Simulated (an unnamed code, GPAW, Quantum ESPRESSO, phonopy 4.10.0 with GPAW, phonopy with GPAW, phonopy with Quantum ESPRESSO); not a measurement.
# LiBiS3 (Pm-3m): zone-centre modes from displaced atoms, part 2 of 2

Is this structure of LiBiS3 (Pm-3m) stable at the zone centre, and do the programs agree?

Quantum ESPRESSO 7.5; DFT LDA, scalar-relativistic, plane waves, JTH PAW pseudopotentials (first level; the others are named where they enter).

So far. Step 5 (From forces to phonons, Quantum ESPRESSO LDA (own cell)): The lowest optical mode at Γ is imaginary, 187i cm⁻¹. Step 6 (Forces on displaced atoms, GPAW LDA): The largest force components lie between 0.0071 and 0.060 eV/Å.

The structure was built from a prototype and need not be the compound's stable phase.

## Step 7: Force constants by phonopy, GPAW LDA

Level of this step: DFT LDA, scalar-relativistic, plane waves, GPAW PAW setups (phonopy 4.10.0 with GPAW).

phonons.py reads:

```python
import numpy as np
import phonopy

ph = phonopy.load('phonopy_disp.yaml', produce_fc=False, is_nac=False)
f = np.load('forces.npy')
ph.forces = f - f.mean(axis=1, keepdims=True)
ph.produce_force_constants()
ph.symmetrize_force_constants()
ph.run_qpoints([[0, 0, 0]])
print('THz', np.round(ph.qpoints.frequencies[0], 3))
ph.set_irreps([0, 0, 0], degeneracy_tolerance=0.05)
ph.show_irreps()
```

Launch:

```sh
$ python phonons.py
```

Log:

```text
THz [-5.62  -5.62  -5.62  -2.841 -2.841 -2.841 -1.671 -1.671 -1.671 -0.
 -0.     0.     7.836  7.836  7.836]

-------------------------------
  Irreducible representations
-------------------------------
q-point: [0. 0. 0.]
Point group: m-3m
Point group at q-point: m-3m

Original rotation matrices:

     1         2         3         4         5         6
 --------  --------  --------  --------  --------  --------
  1  0  0  -1  0  0   0 -1  0   0  1  0  -1  0  0   1  0  0
  0  1  0   0 -1  0   1  0  0  -1  0  0   0 -1  0   0  1  0
  0  0  1   0  0 -1   0  0  1   0  0 -1   0  0  1   0  0 -1

     7         8         9        10        11        12
 --------  --------  --------  --------  --------  --------
  0  1  0   0 -1  0   1  0  0  -1  0  0   0 -1  0   0  1  0
 -1  0  0   1  0  0   0 -1  0   0  1  0  -1  0  0   1  0  0
  0  0  1   0  0 -1   0  0 -1   0  0  1   0  0 -1   0  0  1

    13        14        15        16        17        18
 --------  --------  --------  --------  --------  --------
 -1  0  0   1  0  0   0  1  0   0 -1  0   0  0  1   0  0 -1
  0  1  0   0 -1  0   1  0  0  -1  0  0   1  0  0  -1  0  0
  0  0 -1   0  0  1   0  0 -1   0  0  1   0  1  0   0 -1  0

    19        20        21        22        23        24
 --------  --------  --------  --------  --------  --------
  0  0  1   0  0 -1   0  0  1   0  0 -1   0  0  1   0  0 -1
  0 -1  0   0  1  0  -1  0  0   1  0  0   0  1  0   0 -1  0
  1  0  0  -1  0  0   0 -1  0   0  1  0  -1  0  0   1  0  0

    25        26        27        28        29        30
 --------  --------  --------  --------  --------  --------
  0  0 -1   0  0  1   0  0 -1   0  0  1   0  0 -1   0  0  1
  1  0  0  -1  0  0   0 -1  0   0  1  0  -1  0  0   1  0  0
  0 -1  0   0  1  0  -1  0  0   1  0  0   0  1  0   0 -1  0

    31        32        33        34        35        36
 --------  --------  --------  --------  --------  --------
  0  0 -1   0  0  1   0  1  0   0 -1  0   1  0  0  -1  0  0
[...]
37        38        39        40        41        42
 --------  --------  --------  --------  --------  --------
[...]
43        44        45        46        47        48
 --------  --------  --------  --------  --------  --------
[...]
Transformation matrix:

 1.000  0.000  0.000
 0.000  1.000  0.000
 0.000  0.000  1.000

Rotation matrices after transformation matrix:

     E         i        C4        S4       C4^2       sgh
 --------  --------  --------  --------  --------  --------
[...]
C4        S4       C4^2       sgh       C2        sgd
 --------  --------  --------  --------  --------  --------
[...]
C4^2       sgh       C2        sgd       C3        S6
 --------  --------  --------  --------  --------  --------
[...]
C2        sgd       C3        S6        C4        S4
 --------  --------  --------  --------  --------  --------
[...]
C3        S6        C2        sgd       C3        S6
 --------  --------  --------  --------  --------  --------
[...]
C4        S4        C3        S6        C4        S4
 --------  --------  --------  --------  --------  --------
[...]
0  1  0   0 -1  0   0  0  1   0  0 -1   0  0  1   0  0 -1
  1  0  0  -1  0  0   1  0  0  -1  0  0   0 -1  0   0  1  0

    C3        S6        C2        sgd       C3        S6
 --------  --------  --------  --------  --------  --------
  0 -1  0   0  1  0  -1  0  0   1  0  0   0 -1  0   0  1  0
  0  0  1   0  0 -1   0  0  1   0  0 -1   0  0 -1   0  0  1
 -1  0  0   1  0  0   0  1  0   0 -1  0   1  0  0  -1  0  0

    C2        sgd       C3        S6        C4        S4
 --------  --------  --------  --------  --------  --------
 -1  0  0   1  0  0   0  1  0   0 -1  0   1  0  0  -1  0  0
  0  0 -1   0  0  1   0  0 -1   0  0  1   0  0 -1   0  0  1
  0 -1  0   0  1  0  -1  0  0   1  0  0   0  1  0   0 -1  0

Character table:

  1 (  -5.620): T1u
    ( 3,   0.0) ( 3, 180.0) ( 1,   0.0) ( 1, 180.0) ( 1, 180.0) ( 1,   0.0)
    ( 1,   0.0) ( 1, 180.0) ( 1, 180.0) ( 1,   0.0) ( 1, 180.0) ( 1,   0.0)
    ( 1, 180.0) ( 1,   0.0) ( 1, 180.0) ( 1,   0.0) ( 0,   0.0) ( 0,   0.0)
    ( 1, 180.0) ( 1,   0.0) ( 0,   0.0) ( 0,   0.0) ( 1,   0.0) ( 1, 180.0)
    ( 0,   0.0) ( 0,   0.0) ( 1, 180.0) ( 1,   0.0) ( 0,   0.0) ( 0,   0.0)
    ( 1,   0.0) ( 1, 180.0) ( 0,   0.0) ( 0,   0.0) ( 1,   0.0) ( 1, 180.0)
    ( 0,   0.0) ( 0,   0.0) ( 1, 180.0) ( 1,   0.0) ( 0,   0.0) ( 0,   0.0)
    ( 1, 180.0) ( 1,   0.0) ( 0,   0.0) ( 0,   0.0) ( 1,   0.0) ( 1, 180.0)

  4 (  -2.841): T2u
    ( 3,   0.0) ( 3, 180.0) ( 1, 180.0) ( 1,   0.0) ( 1, 180.0) ( 1,   0.0)
    ( 1, 180.0) ( 1,   0.0) ( 1, 180.0) ( 1,   0.0) ( 1,   0.0) ( 1, 180.0)
    ( 1, 180.0) ( 1,   0.0) ( 1,   0.0) ( 1, 180.0) ( 0,   0.0) ( 0,   0.0)
    ( 1,   0.0) ( 1, 180.0) ( 0,   0.0) ( 0,   0.0) ( 1, 180.0) ( 1,   0.0)
    ( 0,   0.0) ( 0,   0.0) ( 1,   0.0) ( 1, 180.0) ( 0,   0.0) ( 0,   0.0)
    ( 1, 180.0) ( 1,   0.0) ( 0,   0.0) ( 0,   0.0) ( 1, 180.0) ( 1,   0.0)
    ( 0,   0.0) ( 0,   0.0) ( 1,   0.0) ( 1, 180.0) ( 0,   0.0) ( 0,   0.0)
    ( 1,   0.0) ( 1, 180.0) ( 0,   0.0) ( 0,   0.0) ( 1, 180.0) ( 1,   0.0)

  7 (  -1.671): T1u
[...]
10 (  -0.000): T1u
[...]
13 (   7.836): T1u
    ( 3,   0.0) ( 3, 180.0) ( 1,   0.0) ( 1, 180.0) ( 1, 180.0) ( 1,   0.0)
    ( 1,   0.0) ( 1, 180.0) ( 1, 180.0) ( 1,   0.0) ( 1, 180.0) ( 1,   0.0)
    ( 1, 180.0) ( 1,   0.0) ( 1, 180.0) ( 1,   0.0) ( 0,   0.0) ( 0,   0.0)
    ( 1, 180.0) ( 1,   0.0) ( 0,   0.0) ( 0,   0.0) ( 1,   0.0) ( 1, 180.0)
    ( 0,   0.0) ( 0,   0.0) ( 1, 180.0) ( 1,   0.0) ( 0,   0.0) ( 0,   0.0)
    ( 1,   0.0) ( 1, 180.0) ( 0,   0.0) ( 0,   0.0) ( 1,   0.0) ( 1, 180.0)
    ( 0,   0.0) ( 0,   0.0) ( 1, 180.0) ( 1,   0.0) ( 0,   0.0) ( 0,   0.0)
    ( 1, 180.0) ( 1,   0.0) ( 0,   0.0) ( 0,   0.0) ( 1,   0.0) ( 1, 180.0)
```

Numbers from this step:

```yaml
highest_optical_zone_centre_mode_no_lo_to_term: 261.4 cm⁻¹
```

No LO-TO term; unit eigenvectors of the mass-weighted matrix. The modes at Γ (shares of kinetic energy by element, %) (negative means imaginary):

| mode | frequency (cm⁻¹) | symmetry | Li % | Bi % | S % |
| --- | --- | --- | --- | --- | --- |
| 1 | -187.5 | T1u | 78 | 1 | 21 |
| 2 | -187.5 | T1u | 78 | 1 | 21 |
| 3 | -187.5 | T1u | 78 | 1 | 21 |
| 4 | -94.8 | T2u | 0 | 0 | 100 |
| 5 | -94.8 | T2u | 0 | 0 | 100 |
| 6 | -94.8 | T2u | 0 | 0 | 100 |
| 7 | -55.7 | T1u | 19 | 23 | 58 |
| 8 | -55.7 | T1u | 19 | 23 | 58 |
| 9 | -55.7 | T1u | 19 | 23 | 58 |
| 10 | 0.0 | T1u | 2 | 67 | 31 |
| 11 | 0.0 | T1u | 2 | 67 | 31 |
| 12 | 0.0 | T1u | 2 | 67 | 31 |
| 13 | 261.4 | T1u | 0 | 9 | 90 |
| 14 | 261.4 | T1u | 0 | 9 | 90 |
| 15 | 261.4 | T1u | 0 | 9 | 90 |

The highest optical mode goes from 265 cm⁻¹ in the first level to 261 cm⁻¹ in the same cell.

## Step 8: Side by side: Quantum ESPRESSO LDA JTH PAW 50 (own cell) and GPAW LDA 650

Both runs label their modes, so like is set beside like.

Worked out from the results:

```yaml
root_mean_square_difference: 1.74 cm⁻¹
largest_difference: 3.35 cm⁻¹
```

Optical modes, paired by symmetry label. Frequencies side by side, by row:

| q (reciprocal lattice) | mode | Quantum ESPRESSO LDA JTH PAW 50 (own cell) (cm⁻¹) | GPAW LDA 650 (cm⁻¹) |
| --- | --- | --- | --- |
| 0 0 0 | 1 | -187.5 | -187.5 |
| 0 0 0 | 2 | -187.5 | -187.5 |
| 0 0 0 | 3 | -187.5 | -187.5 |
| 0 0 0 | 4 | -95.09 | -94.75 |
| 0 0 0 | 5 | -95.09 | -94.75 |
| 0 0 0 | 6 | -95.09 | -94.75 |
| 0 0 0 | 7 | -56.58 | -55.72 |
| 0 0 0 | 8 | -56.58 | -55.72 |
| 0 0 0 | 9 | -56.58 | -55.72 |
| 0 0 0 | 13 | 264.7 | 261.4 |
| 0 0 0 | 14 | 264.7 | 261.4 |
| 0 0 0 | 15 | 264.7 | 261.4 |

The largest difference on the solved modes is 3.4 cm⁻¹, 1.3 % of the first level's highest frequency, on a mode that goes from 265 to 261 cm⁻¹.

## Step 9: All levels side by side

Results are set side by side.

Optical modes at the zone centre, no LO-TO term. Levels:

| level | volume (Å³/atom) | highest (cm⁻¹) | median (cm⁻¹) | lowest optical (cm⁻¹) | imaginary modes |
| --- | --- | --- | --- | --- | --- |
| Quantum ESPRESSO LDA JTH PAW 50 (own cell) | 27.22 | 264.7 | -75.8 | -187.5 | 9 |
| GPAW LDA 650 | 27.22 | 261.4 | -75.2 | -187.5 | 9 |

The highest mode spans 261.4 to 264.7 cm⁻¹ over the rows.

## Step 10: Outcome

```
space group after relaxation                                                : Pm-3m
highest and lowest optical mode, Quantum ESPRESSO LDA JTH PAW 50 (own cell) : 265 and -188 cm⁻¹
highest and lowest optical mode, GPAW LDA 650                               : 261 and -188 cm⁻¹
highest optical zone-centre mode (no LO-TO term) (first level)              : 264.7 cm⁻¹
```

In words: With Quantum ESPRESSO LDA the optical modes of LiBiS3 at the zone centre run from 187i to 265 cm⁻¹, so the structure is a saddle point at this level. In the first level's cell, GPAW LDA 650 misses Quantum ESPRESSO LDA JTH PAW 50 by 0.66 % of its highest frequency (root mean square). Imaginary modes count as negative numbers here; near zero a small change of the force constants moves a frequency far, so these shares overstate differences in soft modes and another measure could rank the levels otherwise. Every level has imaginary modes at the zone centre, so this structure is a saddle point. These are harmonic frequencies at zero temperature: anharmonic shifts and linewidths and thermal expansion are left out. Spin-orbit coupling is left out, which can matter for the heavy elements here. The functional closes or nearly closes the gap here, so the crystal was run with smearing as for a metal, whatever it is in nature. The unnamed code's run uses PAW files made for PBE under another functional. The structure is a hypothetical one, built on a prototype. The electrons are smeared by 0.1 eV in the forces, which acts like an electron temperature; in a metal or semimetal, modes can move by several per cent with it and with the k mesh.

Measured cost of this study's runs, whether or not they are used above (LDA, LiBiS3, 5 atoms), on shared hosts:

| program | run | k-mesh | cutoff | supercell | hardware | wall time |
| --- | --- | --- | --- | --- | --- | --- |
| unnamed code | SCF | 4×4×4 | 420 eV | – | 4 threads of Arm Neoverse V2 | 0.59 s |

[Host names and launcher messages were left out of these logs when they were recorded.]

[Logs are printed without paths, hosts, clocks, repeated set-up lines and the standing remarks that a program may print on its own settings, such as how far it seeks lower states.]

[Hosts, paths, dates, database ids (printed as entryN), source tags and the programs' standing remarks are cut or masked in the printed files.]
